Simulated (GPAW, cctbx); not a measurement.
# lonsdaleite Ge: what bonding does to one electron reflection, worked out

lonsdaleite Ge, P6_3/mmc (no. 194), a = 4.0773 Å, b = 4.0773 Å, c = 6.6921 Å, α = 90.00°, β = 90.00°, γ = 120.00°.

```csv
atom,mult.,x,y,z
Ge1,4,1/3,2/3,0.0628
```

The start was typed in with rough parameters and relaxed.

A DFT run (GPAW, PBE, 450 eV, 5×5×3 k-points (along the axes of the calculation cell), Fermi–Dirac width 0.05 eV) gives the static X-ray structure factor of 100 as 56.012 e for the conventional cell; superposed free atoms give 55.720 e. **Problem.** Find the Fourier component V of the crystal potential and the two-beam extinction distance at 120 kV in both cases, then the holographic phase shift per nanometre.

## Step 1: Geometry

The cell volume is Ω = 96.35 Å³ and d(100) = 3.5310 Å, so g = 1/d = 0.2832 Å⁻¹.

## Step 2: The nuclei

Electrons feel nuclei as well as electrons, so the nuclear charges are summed with the same phases.

Phase sums Σ exp(2πi h·x), turned so that the total is real and positive: Ge +2.000. Then F_Z = 32 × (+2.000) = 64.00 e. The electron term has the same sign for this reflection.

## Step 3: Mott–Bethe

Poisson's equation, term by term, gives V = (e/4πε₀)(F_Z − F)/(πΩg²), with e/4πε₀ = 14.3996 V Å.

The prefactor is 14.3996 × 3.5310²/(π × 96.35) = 0.59314 V per electron. Free atoms: (64.00 − 55.720) × 0.59314 = 4.911 V. Crystal: (64.00 − 56.012) × 0.59314 = 4.738 V. F changes by +0.52 % and V by -3.5 %: the same 0.29 e is measured against F_Z − F = 8.3 e in place of F = 55.7 e.

## Step 4: Extinction distance

In the two-beam case ξ = 1/(λU) with U = 2γm₀eV/h², that is ξ = 150.41 V Å²/(γλV).

At 120 kV, λ = 0.03349 Å and γ = 1.2348. Free atoms: ξ = 741 Å. Crystal: ξ = 768 Å. The thickness fringes go as sin²(πt/ξ), so the two patterns slip by a quarter of a period when t|1/ξ₁ − 1/ξ₀| = 1/4, at t ≈ 525 nm. Thermal motion, absorption and many-beam coupling, left out here, change a real pattern.

## Step 5: Phase shift

A slab run (normal [001], unrelaxed) gives a mean inner potential of 13.36 V; free atoms give 14.61 V. The phase shift is φ = C_E V₀ t, with C_E = (2π/λE)(E + m₀c²)/(E + 2m₀c²).

C_E = 8.638 × 10⁻³ rad/(V nm). The shift is 0.1154 rad/nm in the crystal and 0.1262 rad/nm for free atoms. A sample 50 nm thick gives φ = 5.77 rad; read with the free-atom value it would seem 45.7 nm thick.

## Step 6: Answer

V(100) is 4.74 V against 4.91 V, and ξ is 768 against 741 Å. The phase shift is 0.115 rad/nm, and free atoms would misjudge a thickness by -9 %. Limits: static atoms, two beams.

Wall times in the study that this comes from, which may hold more runs than are used here (Ge), on shared hosts:

| program | run | level | atoms | k-mesh | cutoff | hardware | wall time |
| --- | --- | --- | --- | --- | --- | --- | --- |
| GPAW | relaxation | PBE | 4 | 5×5×3 | 570 eV | 8 MPI ranks of Arm Neoverse V2 | 9.1 s |
| GPAW | SCF and density | PBE | 4 | 5×5×3 | 450 eV | 8 MPI ranks of Arm Neoverse V2 | 3.6 s |
| cctbx | structure factors | – | – | – | – | 1 thread of Arm Neoverse V2 | 0.24 s |
| GPAW | slab of the crystal | PBE | – | 4×3×1 | 450 eV | 8 MPI ranks of Arm Neoverse V2 | 22 s |

Each time is that of one step. Some steps read the files of earlier runs, which need not all be listed here.

[Outputs are excerpts: Python notices, other lines and further rows are left out; steps that failed or that the build refused (PBEsol, TPSS) are not shown.]

[Logs are printed without paths, hosts, clocks, repeated set-up lines and the standing remarks that a program may print on its own settings, such as how far it seeks lower states.]
